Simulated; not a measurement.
# 1T-ZnBr2 bilayer (AA) in a perpendicular field, part 2 of 5

What dipole does a perpendicular field induce in the 1T-ZnBr2 bilayer (AA), and does the gap follow? A positive field points along +c.

Plane-wave DFT, PBE-D3(BJ), built-in PAW (the session's first sound run).

So far, gap on the k-mesh (eV): step 2 (relaxation) 3.40.

### Step 3. Single point, field 0, start network

A sawtooth potential applies the field, turning back in the middle of the vacuum. With the dipole correction the typed value is the field outside the slab. The induced dipole is small, so the SCF threshold is tight.

The cell differs from the one that the last finished run ended in (c 48.753 → 27.222 Å).

The input, input.yaml:

```yaml
crystal:
  lattice:
    - [3.7445244727, 0.0, 0.0]
    - [-1.8722622363, 3.2428533184, 0.0]
    - [0.0, 0.0, 27.2222969501]
  atoms:
    - { symbol: Br, position: [0.6666666667, 0.3333333333, 0.3306113373] }
    - { symbol: Zn, position: [0.0, 0.0, 0.3854233633] }
    - { symbol: Br, position: [0.3333333333, 0.6666666667, 0.4400561403] }
    - { symbol: Br, position: [0.6666666667, 0.3333333333, 0.5599438597] }
    - { symbol: Zn, position: [0.0, 0.0, 0.6145766367] }
    - { symbol: Br, position: [0.3333333333, 0.6666666667, 0.6693886627] }
kpoints:
  mp_grid: { grid: [18, 18, 1] }
  band_path:
    path: [[0, 0, 0], [0.5, 0, 0], [0.33333333, 0.33333333, 0], [0, 0, 0]]
    npoints: 16
hamiltonian:
  xc: pbe
  dispersion: d3bj
scf:
  occupations: { method: fermi_dirac, width: 0.05 }
  convergence: { dr2_threshold: 1.0e-10 }
efield:
  axis: 3
  dipole_correction: true
  ramp_position: 0.97
  ramp_width: 0.06
  amplitude: 0
output:
  dos: { projected: true, e_range: [-6, 5] }
  bader: true
  write_potential: true
  write_density: true
  volumetric_format: npy
  elf: true
```

Command:

```
$ dft run input.yaml --threads 4 --pin off --max-ram 12288MiB --backend cpu --events-out ev --progress --plain --runs-dir out
```

Numbers of over 12 decimals in the logs are rounded to 6 here.

What it wrote:

```text
[...]
Crystal: 6 atoms, lattice volume = 330.559 Å³
Basis set: ecut = 420 eV, 6475 PW (Γ)
Bands: 32, of which v1, the nominal top of the filled ones, is band 26 counted from 1 (25 counted from 0)
Symmetry: 6 space group operations
k-points: 37 of 324 (time reversal used)
[...]
SCF iter   1: F=—  HF=-17777.075395 eV  |F-HF|=—  |Δ(HF+E_count)|=         —  Δρ=6.85e-4  dr2=1.99e-3  ethr=1.77e-3  p=0.000 e·Å  D=1.33e-13 V/Å  ΔV_dip=-0.00 eV  dr2_dipole=2.26e-8  V_vac-E_F(+/−)=5.25/5.25 eV  ⟨swp⟩=14.2  Hψ=8028  notcnv=0
efield: sawtooth ramp at fractional position 0.9700 (set: `efield.ramp_position`, or a place that a band, a saddle search or an elastic batch's reference lends), width 0.0600; the density the first Hamiltonian is built on has a dipole p = 0.000 e·Å; the dipole correction subtracts the counter field D = 1.33e-13 V/Å, which shifts the + side's vacuum level by -0.00 eV against the − side's; the planar-averaged density in the ramp window peaks in size at 6.0e-6 e/Å³
[...]
SCF iter   2: F=—  HF=-17777.079166 eV  |F-HF|=—  |Δ(HF+E_count)|=   3.77e-3  Δρ=3.69e-4  dr2=7.50e-4  ethr=3.82e-6  p=-0.000 e·Å  D=-3.06e-5 V/Å  ΔV_dip=0.00 eV  dr2_dipole=3.02e-8  V_vac-E_F(+/−)=5.26/5.26 eV  ⟨swp⟩=3.1  Hψ=3028  notcnv=0  defer=44
[...]
SCF iter  11: F=-17777.079415 eV  HF=-17777.079415 eV  |F-HF|=6.55e-11  |Δ(HF+E_count)|=  1.02e-10  Δρ=5.01e-8  dr2=6.43e-12  ethr=1.00e-12  p=0.000 e·Å  D=4.55e-9 V/Å  ΔV_dip=-0.00 eV  dr2_dipole=2.04e-15  V_vac-E_F(+/−)=5.23/5.23 eV  ⟨swp⟩=11.3  Hψ=3819  notcnv=0
SCF 1 converged in 11 iterations: F = -17777.079415 eV  dr2 = 6.43e-12
[...]
NSCF: frozen V_eff on 49 k-points
efield: sawtooth ramp at fractional position 0.9700 (kept from the solve that this one continues, or follows in the run), width 0.0600; the density the first Hamiltonian is built on has a dipole p = 0.000 e·Å; the dipole correction subtracts the counter field D = 4.55e-9 V/Å, which shifts the + side's vacuum level by -0.00 eV against the − side's; the planar-averaged density in the ramp window peaks in size at 4.5e-6 e/Å³
WARN: The output density's exchange-correlation potential varies sharply where the density is thin. Do not read a vacuum level from v_tot or v_xc, or from such a field of the output density. On a cell that repeats whose density bears no net charge and no dipole along the vacuum's axis use v_es (v_loc + v_h of the components); under efield.dipole_correction with no amplitude use v_es + v_field, which holds any externa [...]
SCF converged after 11 iterations
Free energy (F): -17777.079415 eV
[...]
Internal energy: -17777.079415 eV  (E = F + TS)
E sigma→0 (E₀):  -17777.079415 eV
Fermi energy:    -0.372540 eV
Dipole field:    D = -0.000000 V/Å  (p = -0.000000 e·Å, saw-weighted, corrected)
Work function:   Φ+ = 5.2265 eV   Φ− = 5.2265 eV
Levels:          The Fermi level and band energies are counted from a zero that moves with the ramp; work functions are not
[...]
--- Band table (eV; the first three rows and the last of 37) ---
  k-point 0: bands = [... 22 lower, -2.1832, -2.1832, -2.1410, -2.1410, 1.2817, 1.8610, 3.4208, 3.4486, ... 2 higher]
  k-point 1: bands = [... 22 lower, -2.2815, -2.2358, -2.1732, -2.1269, 1.4297, 1.9558, 3.5793, 3.6050, ... 2 higher]
  k-point 2: bands = [... 22 lower, -2.5333, -2.4657, -2.1694, -2.1131, 1.7777, 2.1628, 3.9507, 3.9894, ... 2 higher]
  k-point 36: bands = [... 22 lower, -2.9343, -2.9343, -2.6023, -2.6023, 1.9751, 2.3046, 5.2317, 5.2317, ... 2 higher]
--- Bader charges: 6 sites ---
  site symbol  charge [e]  shift [e]
     0     Br     -0.4965     0.0012
     1     Zn      0.9917     0.0023
     2     Br     -0.4952     0.0012
     3     Br     -0.4952     0.0012
     4     Zn      0.9917     0.0023
     5     Br     -0.4966     0.0012
  estimated error of the sums over rays = 3.4e-4 e
```

Run time: 19 s. Hardware: 4 threads of AMD EPYC 9R14 (Zen 4), shared host; peak memory 0.91 GiB; 75 s of CPU time.

Numbers from this step:

* gap on the k-mesh: 3.395 eV
* dipole along the normal: -7.81e-8 e·Å
* gap along the path: 3.395 eV
* smallest direct gap along the path: 3.423 eV
* ionisation energy, upper face: 6.967 eV
* electron affinity, upper face: 3.572 eV
* gap, the smaller of path and mesh: 3.395 eV

Running mean over a fixed 2.7 Å (it still follows the layers) of the planar mean; the ramp of the sawtooth is left out. Table of electron's electrostatic potential energy less the Fermi level by z:

```
z (Å)  electron's electrostatic potential energy less the Fermi level (eV)
  3.5                                                                 5.23
  4.0                                                                 5.23
  4.5                                                                 5.23
  5.0                                                                 5.23
  5.5                                                                 5.22
  6.0                                                                 5.20
  6.5                                                                 5.09
  7.0                                                                 4.53
  7.5                                                                 2.54
  8.0                                                               -0.142
  8.5                                                                -2.06
  9.0                                                                -3.83
  9.5                                                                -5.58
 10.0                                                                -5.92
 10.5                                                                -5.63
 11.0                                                                -5.95
 11.5                                                                -5.56
 12.0                                                                -3.81
 12.5                                                                -2.10
 13.0                                                               -0.392
 13.5                                                                 1.09
 14.0                                                                0.447
 14.5                                                                -1.42
 15.0                                                                -2.99
 15.5                                                                -4.85
 16.0                                                                -6.01
 16.5                                                                -5.72
 17.0                                                                -5.73
 17.5                                                                -5.95
 18.0                                                                -4.68
 18.5                                                                -2.80
 19.0                                                                -1.12
 19.5                                                                 1.33
 20.0                                                                 3.85
 20.5                                                                 4.94
 21.0                                                                 5.17
 21.5                                                                 5.21
 22.0                                                                 5.22
 22.5                                                                 5.23
 23.0                                                                 5.23
 23.5                                                                 5.23
 24.0                                                                 5.23
```

The density of states has structure finer than the step of the table below, so its rows give means over 0.25 eV, whole bins alone (the curve runs from -6 to 3.65 eV). Peaks (eV: height): -5.860: 19.0, -5.500: 14.1, -3.660: 9.81, -2.440: 16.3, -2.140: 30.1, -1.950: 12.2, 2.350: 9.99.

Density of states against energy, zero at the Fermi level of the run, which the smearing sets inside the gap; means over each step:

energy (eV), density of states (states/eV a cell) and a bar:
```
    -5.75        8.1 ####################
    -5.50        4.3 ##########
    -5.25        1.9 #####
    -5.00        2.6 ######
    -4.75        3.9 #########
    -4.50        3.3 ########
    -4.25        2.9 #######
    -4.00        3.8 #########
    -3.75        5.9 ##############
    -3.50        6.2 ###############
    -3.25        7.0 #################
    -3.00        4.4 ###########
    -2.75        4.9 ############
    -2.50        8.7 #####################
    -2.25       12.2 ##############################
    -2.00       11.2 ###########################
    -1.75        2.8 #######
    -1.50        0.0 
    -1.25        0.0 
    -1.00        0.0 
    -0.75        0.0 
    -0.50        0.0 
    -0.25        0.0 
     0.00        0.0 
     0.25        0.0 
     0.50        0.0 
     0.75        0.0 
     1.00        0.0 
     1.25        0.0 
     1.50        0.0 
     1.75        1.1 ###
     2.00        2.3 ######
     2.25        4.2 ##########
     2.50        5.5 ##############
     2.75        3.2 ########
     3.00        0.0
```

Projected DOS per atom over height of the atomic layer and energy from the Fermi level. Layers: Br Zn Br Br Zn Br from below.

Values in states/eV, 22 rows by 6 columns, each cell a mean:
```
0.00 0.00 0.00 0.00 0.00 0.00
0.04 0.11 0.04 0.04 0.11 0.04
0.49 1.42 0.50 0.50 1.42 0.49
0.25 0.78 0.24 0.24 0.78 0.25
0.05 0.17 0.05 0.05 0.17 0.05
0.00 0.00 0.00 0.00 0.00 0.00
0.00 0.00 0.00 0.00 0.00 0.00
0.00 0.00 0.00 0.00 0.00 0.00
0.00 0.00 0.00 0.00 0.00 0.00
0.00 0.00 0.00 0.00 0.00 0.00
0.00 0.00 0.00 0.00 0.00 0.00
0.00 0.00 0.00 0.00 0.00 0.00
1.42 0.13 1.38 1.38 0.13 1.42
2.86 0.26 2.98 2.98 0.26 2.86
1.29 0.08 1.02 1.02 0.08 1.29
1.48 0.06 1.39 1.39 0.06 1.48
1.49 0.07 1.54 1.54 0.07 1.49
0.82 0.07 0.87 0.87 0.07 0.82
0.72 0.07 0.77 0.77 0.07 0.72
0.71 0.04 0.74 0.74 0.04 0.71
0.60 0.44 0.62 0.62 0.44 0.60
0.89 1.19 0.96 0.96 1.19 0.89
```
Columns: height of the atomic layer (Å) from 9 to 18.2 (not evenly spaced); rows upwards: energy from the Fermi level (eV) from -5.96 to 3.58.

The electronic bands at the labelled points (eV, zero at the Fermi level of the run, which the smearing sets inside the gap):

```
  point  band 23  band 24  band 25  band 26  band 27  band 28  band 29  band 30
      Γ    -1.81    -1.81    -1.77    -1.77     1.65     2.23     3.79     3.82
halfway    -2.56    -2.12    -1.88    -1.80     2.46     2.69     4.45     4.75
      M    -2.29    -2.22    -2.04    -1.93     1.67     1.79     4.53     4.57
halfway    -2.48    -2.40    -2.24    -2.12     2.20     2.27     5.22     5.53
      K    -2.56    -2.56    -2.23    -2.23     2.35     2.68     5.60     5.60
halfway    -2.44    -2.36    -2.19    -1.96     2.71     2.76     5.20     5.22
      Γ    -1.81    -1.81    -1.77    -1.77     1.65     2.23     3.79     3.82
```

Electrostatic potential energy in the ca plane at fractional y = 0.000, with atoms of Zn within 0.2 Å of it. With pseudopotentials it is smooth inside the atoms' cores, unlike the true potential.

Ten even steps from '0' (-34 eV) to '9' (5 eV), each cell a mean:
```
99999999999999999999984000279999999999840002
99999999999999999999986312689999999999873125
99999999999999999999988777889999999999887778
99999999999999999998888888888899999988888888
99999999999999999998888999888889999988889999
99999999999999999998888999888899999988889999
99999999999999999999888888888999999998888888
99999999999999999999987545789999999999885457
99999999999999999999985100489999999999851003
99999999999999999999973000279999999999830001
```
Columns run along c (16.0 Å, from fractional 0.06 to 0.65 of the cell; values clipped at the 3rd and 97th percentile), rows up along a (3.7 Å). Atoms in or near the plane, at fractional coordinates: Zn at (0.39, 0.00), Zn at (0.61, 0.00).

ELF in the ca plane at fractional y = 0.000, with atoms of Zn within 0.2 Å of it. It is the smooth field of the valence electrons, not physical close to the nuclei.

Ten even steps from '0' (0.00) to '9' (0.80), each cell a mean:
```
00000000000000000000111000111000000001110001
00000000000000000012221111122210000122211111
00000000000000001356653111256652001466531112
00000000000000013689986212589984003799862125
00000000000000024799997312699995004899973126
00000000000000014689996312689985003899973125
00000000000000012468874211468863002678742113
00000000000000000124432111234431000234321111
00000000000000000001111100111100000001111001
00000000000000000000011000111000000000110001
```
Columns run along c (16.0 Å, from fractional 0.06 to 0.65 of the cell), rows up along a (3.7 Å). Atoms in or near the plane, at fractional coordinates: Zn at (0.39, 0.00), Zn at (0.61, 0.00).

Valence density in the ca plane at fractional y = 0.000, with atoms of Zn within 0.2 Å of it. It is the smooth field of the valence electrons, not physical close to the nuclei.

Ten steps, logarithmic in the rise over the least value, from '0' (0 e/Å³) to '9' (34 e/Å³), each cell a mean:
```
00000000000000000000002686310000000000026873
00000000000000000000001233100000000000012331
00000000000000000000011111110000000000111111
00000000000000000001111000011100000011110000
00000000000000000001111000111110000011110000
00000000000000000001111000111100000011110000
00000000000000000000111000011100000001110000
00000000000000000000001121100000000000011221
00000000000000000000001465200000000000014652
00000000000000000000002798310000000000027983
```
Columns run along c (16.0 Å, from fractional 0.06 to 0.65 of the cell), rows up along a (3.7 Å). Atoms in or near the plane, at fractional coordinates: Zn at (0.39, 0.00), Zn at (0.61, 0.00).

The gap is 3.39 eV, with the valence edge 6.97 eV and the conduction edge 3.57 eV under the upper vacuum level.

### Step 4. Single point, field 0.05 V/Å

input.yaml: that of step 3 with these lines changed.

```diff
@@ -28,6 +28,4 @@
   ramp_width: 0.06
-  amplitude: 0
+  amplitude: 0.05
 output:
-  dos: { projected: true, e_range: [-6, 5] }
-  bader: true
   write_potential: true
@@ -35,2 +33 @@
   volumetric_format: npy
-  elf: true
```

What it wrote:

```text
[...]
Crystal: 6 atoms, lattice volume = 330.559 Å³
Basis set: ecut = 420 eV, 6475 PW (Γ)
Bands: 32, of which v1, the nominal top of the filled ones, is band 26 counted from 1 (25 counted from 0)
Symmetry: 6 space group operations
k-points: 37 of 324 (time reversal used)
[...]
k-point 0: bands = [... 22 lower, -2.2088, -2.2088, -2.1144, -2.1144, 1.2782, 1.8641, 3.3898, 3.4793, ... 2 higher]
  k-point 1: bands = [... 22 lower, -2.3062, -2.2105, -2.1978, -2.1015, 1.4258, 1.9592, 3.5469, 3.6369, ... 2 higher]
  k-point 2: bands = [... 22 lower, -2.5384, -2.4530, -2.1917, -2.0904, 1.7725, 2.1675, 3.9184, 4.0197, ... 2 higher]
  k-point 36: bands = [... 22 lower, -2.9421, -2.9367, -2.6039, -2.5906, 1.9698, 2.3097, 5.2211, 5.2366, ... 2 higher]
[key lines of the parts left out:]
SCF converged after 12 iterations
Free energy (F): -17777.080185 eV
Fermi energy:    -0.370225 eV
Dipole field:    D = 0.016877 V/Å  (p = 0.030831 e·Å, saw-weighted, corrected)
```

Run time: 12 s. Hardware: 4 threads; peak memory 0.88 GiB.

The dipole is 0.0308 e·Å, and the gap 3.369 eV.

### Step 5. Atoms held, field -0.05 V/Å

input.yaml: that of step 4 with these lines changed.

```diff
@@ -28,3 +28,3 @@
   ramp_width: 0.06
-  amplitude: 0.05
+  amplitude: -0.05
 output:
```

What it wrote:

```text
[...]
Crystal: 6 atoms, lattice volume = 330.559 Å³
Basis set: ecut = 420 eV, 6475 PW (Γ)
Bands: 32, of which v1, the nominal top of the filled ones, is band 26 counted from 1 (25 counted from 0)
Symmetry: 6 space group operations
k-points: 37 of 324 (time reversal used)
[...]
k-point 0: bands = [... 22 lower, -2.2088, -2.2088, -2.1144, -2.1144, 1.2782, 1.8641, 3.3898, 3.4793, ... 2 higher]
  k-point 1: bands = [... 22 lower, -2.3062, -2.2105, -2.1978, -2.1015, 1.4258, 1.9592, 3.5469, 3.6369, ... 2 higher]
  k-point 2: bands = [... 22 lower, -2.5384, -2.4530, -2.1917, -2.0904, 1.7725, 2.1675, 3.9184, 4.0197, ... 2 higher]
  k-point 36: bands = [... 22 lower, -2.9421, -2.9367, -2.6039, -2.5906, 1.9698, 2.3097, 5.2211, 5.2366, ... 2 higher]
[key lines of the parts left out:]
SCF converged after 12 iterations
Free energy (F): -17777.080185 eV
Fermi energy:    -0.370225 eV
Dipole field:    D = -0.016877 V/Å  (p = -0.030831 e·Å, saw-weighted, corrected)
```

The job ended after 12 s (4 threads; peak memory 0.88 GiB).

The dipole is -0.0308 e·Å, and the gap 3.369 eV.

### Step 6. Single point, field 0.1 V/Å

input.yaml: that of step 5 with these lines changed.

```diff
@@ -26,5 +26,5 @@
   dipole_correction: true
-  ramp_position: 0.97
-  ramp_width: 0.06
-  amplitude: -0.05
+  ramp_position: 0.9596
+  ramp_width: 0.0808
+  amplitude: 0.1
 output:
```

What it wrote:

```text
[...]
Crystal: 6 atoms, lattice volume = 330.559 Å³
Basis set: ecut = 420 eV, 6475 PW (Γ)
Bands: 32, of which v1, the nominal top of the filled ones, is band 26 counted from 1 (25 counted from 0)
Symmetry: 6 space group operations
k-points: 37 of 324 (time reversal used)
[...]
k-point 0: bands = [... 22 lower, -2.2459, -2.2459, -2.0733, -2.0733, 1.2678, 1.8729, 3.3477, 3.5202, ... 2 higher]
  k-point 1: bands = [... 22 lower, -2.3443, -2.2358, -2.1703, -2.0613, 1.4146, 1.9690, 3.5036, 3.6784, ... 2 higher]
  k-point 2: bands = [... 22 lower, -2.5441, -2.4244, -2.2293, -2.0518, 1.7579, 2.1808, 3.8691, 4.0623, ... 2 higher]
  k-point 36: bands = [... 22 lower, -2.9597, -2.9483, -2.5957, -2.5698, 1.9548, 2.3241, 5.2051, 5.2356, ... 2 higher]
[key lines of the parts left out:]
SCF converged after 12 iterations
Free energy (F): -17777.082497 eV
Fermi energy:    -0.366161 eV
Dipole field:    D = 0.033755 V/Å  (p = 0.061663 e·Å, saw-weighted, corrected)
```

Elapsed: 12 s, on 4 threads; peak memory 0.87 GiB.

The dipole is 0.0617 e·Å, and the gap 3.307 eV.

### Step 7. Single point, field 0.2 V/Å

input.yaml: that of step 6 with these lines changed.

```diff
@@ -28,3 +28,3 @@
   ramp_width: 0.0808
-  amplitude: 0.1
+  amplitude: 0.2
 output:
```

What it wrote:

```text
[...]
Crystal: 6 atoms, lattice volume = 330.559 Å³
Basis set: ecut = 420 eV, 6475 PW (Γ)
Bands: 32, of which v1, the nominal top of the filled ones, is band 26 counted from 1 (25 counted from 0)
Symmetry: 6 space group operations
k-points: 37 of 324 (time reversal used)
[...]
k-point 0: bands = [... 22 lower, -2.2717, -2.2717, -1.9859, -1.9859, 1.2292, 1.9055, 3.2589, 3.6025, ... 2 higher]
  k-point 1: bands = [... 22 lower, -2.3639, -2.3013, -2.0848, -1.9754, 1.3729, 2.0047, 3.4100, 3.7603, ... 2 higher]
  k-point 2: bands = [... 22 lower, -2.4945, -2.3512, -2.3076, -1.9681, 1.7065, 2.2266, 3.7323, 3.9759, ... 2 higher]
  k-point 36: bands = [... 22 lower, -3.0164, -2.9905, -2.5581, -2.5093, 1.9039, 2.3727, 5.1586, 5.2170, ... 2 higher]
[key lines of the parts left out:]
SCF converged after 13 iterations
Free energy (F): -17777.091747 eV
Fermi energy:    -0.360686 eV
Dipole field:    D = 0.067518 V/Å  (p = 0.123340 e·Å, saw-weighted, corrected)
```

Elapsed: 12 s, on 4 threads; peak memory 0.87 GiB.

The dipole is 0.123 e·Å, and the gap 3.148 eV.

(Part 2 of 5 ends here.)

[Logs are printed without paths, hosts, clocks, repeated set-up lines and the standing remarks that a program may print on its own settings, such as how far it seeks lower states.]

[Hosts, paths, dates, database ids (printed as entryN), source tags and the programs' standing remarks are cut or masked in the printed files.]

[Maps of the electrostatic potential energy from the program leave out the sawtooth potential of an applied field or a dipole correction, so their vacuum need not be flat; planar profiles and work functions include it.]

[The density of states shown here was stored with 400 of the rows of the run's finer table, so its peaks can read low, often by over a quarter, or be missed, and its means over a window can be off by a tenth or more.]
